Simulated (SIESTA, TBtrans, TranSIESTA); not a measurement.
# Green-function transport: 3 layers of CaO(001) between Nb(100) leads (relaxed at zero bias, lead layers held), part 4 of 4

Aim: how much does the transmission of 3 layers of CaO(001) between Nb(100) leads (relaxed at zero bias, lead layers held) hang on the level of theory, and what does each level cost? The current runs along the third cell vector; the first and last atoms are layers of the leads.

SIESTA 5.4.2, TranSIESTA 5.4.2 and TBtrans 5.4.2; PBE, numerical atomic orbitals (DZP), PseudoDojo norm-conserving files converted to PSML; other levels are named step by step (the session's first sound run).

So far, conductance (G₀): step 5 (T(E) at 0 V) 7.8e-4; step 7 (case periodic cell) 5.8e-4; step 9 (case basis SZP, periodic cell) 0.00154; step 11 (LDA PseudoDojo norm-conserving, case functional LDA, periodic …) 7.5e-4.

**13. T(E) at 0 V (run 2)**

This step: PBE, numerical atomic orbitals (DZP), PseudoDojo norm-conserving files converted to PSML; Hamiltonian of the periodic cell between leads' self-energies (TBtrans 5.4.2).

TBT.fdf

```
TS.Voltage 0 eV
TBT.HS DEV.TSHS
%block TBT.k
  32 0 0 0.0
  0 32 0 0.0
  0 0 1 0.0
%endblock TBT.k
%block TBT.Contour.line
  from -0.62 eV to 0.62 eV
  delta 0.04 eV
  method mid-rule
%endblock TBT.Contour.line
TBT.T.Bulk true
TBT.DOS.Gf true
TBT.T.Eig 0
TBT.Elecs.Eta 0.0001 eV
%include DEV.fdf
```

Run with:

```sh
OMP_NUM_THREADS=1 mpirun -n 4 tbtrans TBT.fdf > dense.tbt0.out
```

Output:

```text
[set-up: chosen lines alone; mixer, timer, moment and ruler lines and repeats of a warning are left out throughout]
                           *  WELCOME TO TBtrans  *
reinit: Reading from file TBT.fdf
reinit: System Label: DEV
tbt: Number of transport k-points = 514
tbt: Electronic temperature (reference)             =  300.0000 K
tbt: No applied bias
tbt:           >> Electrodes <<
tbt: >> Left
tbt:   Chemical shift                               =    0.000000 eV
tbt:   Electronic temperature                       =  300.000000 K
[...]
tbt:   Chemical shift                               =    0.000000 eV
tbt:   Electronic temperature                       =  300.000000 K
tbt:   Electrode self-energy imaginary Eta          =  0.1000E-03 eV
ts:              >> TBtrans contour <<
 Left principal cell is perfect!
 Right principal cell is perfect!
Region (11): [A]-device
  [ 5 -- 15 ]
  [ 1 -- 4 ]
  [ 16 -- 19 ]
  [ 12 -- 15 ]
Region (3): [TRI] device region
tbt: [memory] sum of electrode and sparse: 8.800 MB
tbt: Estimated file size of DEV.TBT.nc: 19.228 MB
[...]
Currents (ensure entire Fermi function window):
Left -> Right, V [V] / I [A]:  0.00000     V /  0.00000     A
Left -> Right, V [V] / P [W]:  0.00000     V /  0.00000     W
```

The job ended after 3.8 min (4 MPI ranks of Arm Neoverse V1, shared host; peak memory 0.23 GiB).

One spin. Table of transmission by energy, zero at the Fermi level:

| energy (eV) | transmission |
| --- | --- |
| -0.600 | 5.5e-4 |
| -0.560 | 4.6e-4 |
| -0.480 | 0.00159 |
| -0.440 | 0.00342 |
| -0.360 | 6.6e-4 |
| -0.320 | 5.0e-4 |
| -0.240 | 8.7e-4 |
| -0.200 | 0.00132 |
| -0.160 | 0.00190 |
| -0.080 | 8.2e-4 |
| -0.040 | 6.0e-4 |
| 0.000 | 5.4e-4 |
| 0.040 | 5.0e-4 |
| 0.080 | 7.1e-4 |
| 0.160 | 0.00238 |
| 0.200 | 0.00282 |
| 0.240 | 0.00116 |
| 0.280 | 0.00303 |
| 0.320 | 0.00169 |
| 0.360 | 0.00207 |
| 0.440 | 0.00264 |
| 0.480 | 0.00164 |
| 0.560 | 0.00126 |
| 0.600 | 9.2e-4 |

The conductance is 6.1e-4 G0, 22 % under that of the case PBE, DZP. That is a thermal mean; T at the Fermi level itself gives 5.4e-4 G0, and T(E) is not smooth near it. Per area that is a resistance of 2.33 Ω µm².

**14. The ladder of levels**

This step: transmission of one junction over levels of basis, functional and code, with cost (SIESTA post-processed).

The levels are set side by side. They share one geometry, unless a row names other leads, so they differ by the settings that each row names.

Times from shared hosts. Ladder, by row:

| level | program | T at E_F, sum over listed spins | conductance (G0) | r.m.s. of T(E) from the first row | core-minutes, all zero-bias steps |
| --- | --- | --- | --- | --- | --- |
| PBE, DZP | TBtrans | 6.32e-4 | 7.77e-4 | 0 | 36.83 |
| periodic cell | TBtrans | 4.92e-4 | 5.80e-4 | 9.21e-4 | 12.93 |
| basis SZP, periodic cell | TBtrans | 0.001168 | 0.001537 | 0.00688 | 6.4 |
| functional LDA, periodic cell | TBtrans | 6.22e-4 | 7.52e-4 | 0.001276 | 12.55 |
| periodic cell, transverse k mesh 32×32 | TBtrans | 5.44e-4 | 6.10e-4 | 0.001269 | 24.1 |

1e-10 stands for smaller values and for energies where a level's lead has no channel. Transmission against energy, zero at the Fermi level:

| energy (eV) | PBE, DZP | periodic cell | basis SZP, periodic cell | functional LDA, periodic cell | periodic cell, transverse k mesh … |
| --- | --- | --- | --- | --- | --- |
| -0.600 | 0.00102 | 7.0e-4 | 0.00121 | 7.8e-4 | 5.5e-4 |
| -0.560 | 4.7e-4 | 4.8e-4 | 0.00150 | 6.7e-4 | 4.6e-4 |
| -0.520 | 5.9e-4 | 3.9e-4 | 8.7e-4 | 3.4e-4 | 7.7e-4 |
| -0.440 | 3.4e-4 | 5.8e-4 | 0.00126 | 3.9e-4 | 0.00342 |
| -0.400 | 4.1e-4 | 5.6e-4 | 0.00209 | 8.0e-4 | 4.8e-4 |
| -0.360 | 0.00485 | 6.2e-4 | 0.00238 | 4.8e-4 | 6.6e-4 |
| -0.320 | 4.0e-4 | 4.2e-4 | 0.00144 | 4.8e-4 | 5.0e-4 |
| -0.280 | 5.0e-4 | 5.5e-4 | 0.00165 | 6.4e-4 | 8.1e-4 |
| -0.200 | 8.9e-4 | 0.00154 | 0.00473 | 0.00493 | 0.00132 |
| -0.160 | 0.00126 | 0.00159 | 0.00169 | 0.00191 | 0.00190 |
| -0.120 | 0.00161 | 0.00175 | 0.00184 | 0.00179 | 0.00124 |
| -0.080 | 0.00129 | 7.6e-4 | 0.00183 | 8.6e-4 | 8.2e-4 |
| -0.040 | 0.00101 | 6.0e-4 | 0.00138 | 7.1e-4 | 6.0e-4 |
| 0.000 | 6.3e-4 | 4.9e-4 | 0.00117 | 6.2e-4 | 5.4e-4 |
| 0.040 | 5.4e-4 | 4.8e-4 | 0.00121 | 6.0e-4 | 5.0e-4 |
| 0.080 | 5.7e-4 | 7.0e-4 | 0.00472 | 0.00182 | 7.1e-4 |
| 0.120 | 0.00220 | 6.6e-4 | 0.00265 | 5.6e-4 | 8.5e-4 |
| 0.160 | 7.1e-4 | 0.00138 | 0.00326 | 0.00102 | 0.00238 |
| 0.200 | 0.00101 | 0.00164 | 0.00722 | 0.00122 | 0.00282 |
| 0.280 | 0.00109 | 0.00171 | 0.0333 | 0.00335 | 0.00303 |
| 0.320 | 0.00314 | 0.00149 | 0.00876 | 0.00135 | 0.00169 |
| 0.360 | 0.00196 | 0.00264 | 0.0186 | 0.00194 | 0.00207 |
| 0.400 | 0.00152 | 9.8e-4 | 0.00438 | 0.00101 | 0.00109 |
| 0.440 | 5.9e-4 | 7.1e-4 | 0.00285 | 0.00110 | 0.00264 |
| 0.520 | 6.1e-4 | 5.4e-4 | 0.00122 | 6.5e-4 | 9.8e-4 |
| 0.560 | 7.0e-4 | 6.3e-4 | 9.8e-4 | 8.5e-4 | 0.00126 |
| 0.600 | 9.4e-4 | 0.00109 | 0.00109 | 0.00166 | 9.2e-4 |

**15. What came out**

* conductance, PBE, DZP: 7.8e-4 G₀
* conductance, periodic cell: 5.8e-4 G₀
* conductance, basis SZP, periodic cell: 0.00154 G₀
* conductance, functional LDA, periodic cell: 7.5e-4 G₀
* conductance, periodic cell, transverse k mesh 32×32: 6.1e-4 G₀
* largest force component left on a free atom in the relaxation shown, at its settings: 0.0490 eV/Å

The conductance is 7.8e-4 G0 by PBE, DZP and spans 5.8e-4 (periodic cell) to 0.00154 G0 (basis SZP, periodic cell) over the 5 levels of the ladder counted here; side tests aren't counted. So the choice decides the result. In the case PBE, DZP the junction passes 0.028 % of what the lead's channels allow, which is tunnelling. Among rungs that give a conductance the cost spans 6.4 to 37 core-minutes on shared hosts, where costs within about 30 % count as alike and the number of cycles enters too; among the ladder's rungs the cheapest within 10 % of the conductance by PBE, DZP is functional LDA, periodic cell, a match at the Fermi level that need not hold over the whole curve. In the case basis SZP, periodic cell T(E) doesn't run one way near the Fermi level; it lies from 0.0012 to 0.0047 within 0.08 eV. T(E) is not on one transverse mesh throughout (16×16 and 32×32), so differences between cases hold the meshes' errors too. TranSIESTA warns that the electrodes have fewer than the 20 k-points along the current that it recommends. The first level has open boundaries; rungs on a periodic cell are best compared with each other, since against an open run the change of boundary enters too. The barrier is strained to the lead's lattice, with one termination and registry; semilocal functionals give it too small a gap. Of the session's 17 records, 4 are not shown: repeated electrode runs and relaxations, cycles of the same form as earlier ones, some side tests of settings, or summaries that rest on unsound runs.

[Logs are printed without paths, hosts, clocks, repeated set-up lines and the standing remarks that a program may print on its own settings, such as how far it seeks lower states.]

[Hosts, paths, dates, database ids (printed as entryN), source tags and the programs' standing remarks are cut or masked in the printed files.]

[The hand estimate by Mott's formula is printed only where it lies within 25 % of the full integral.]
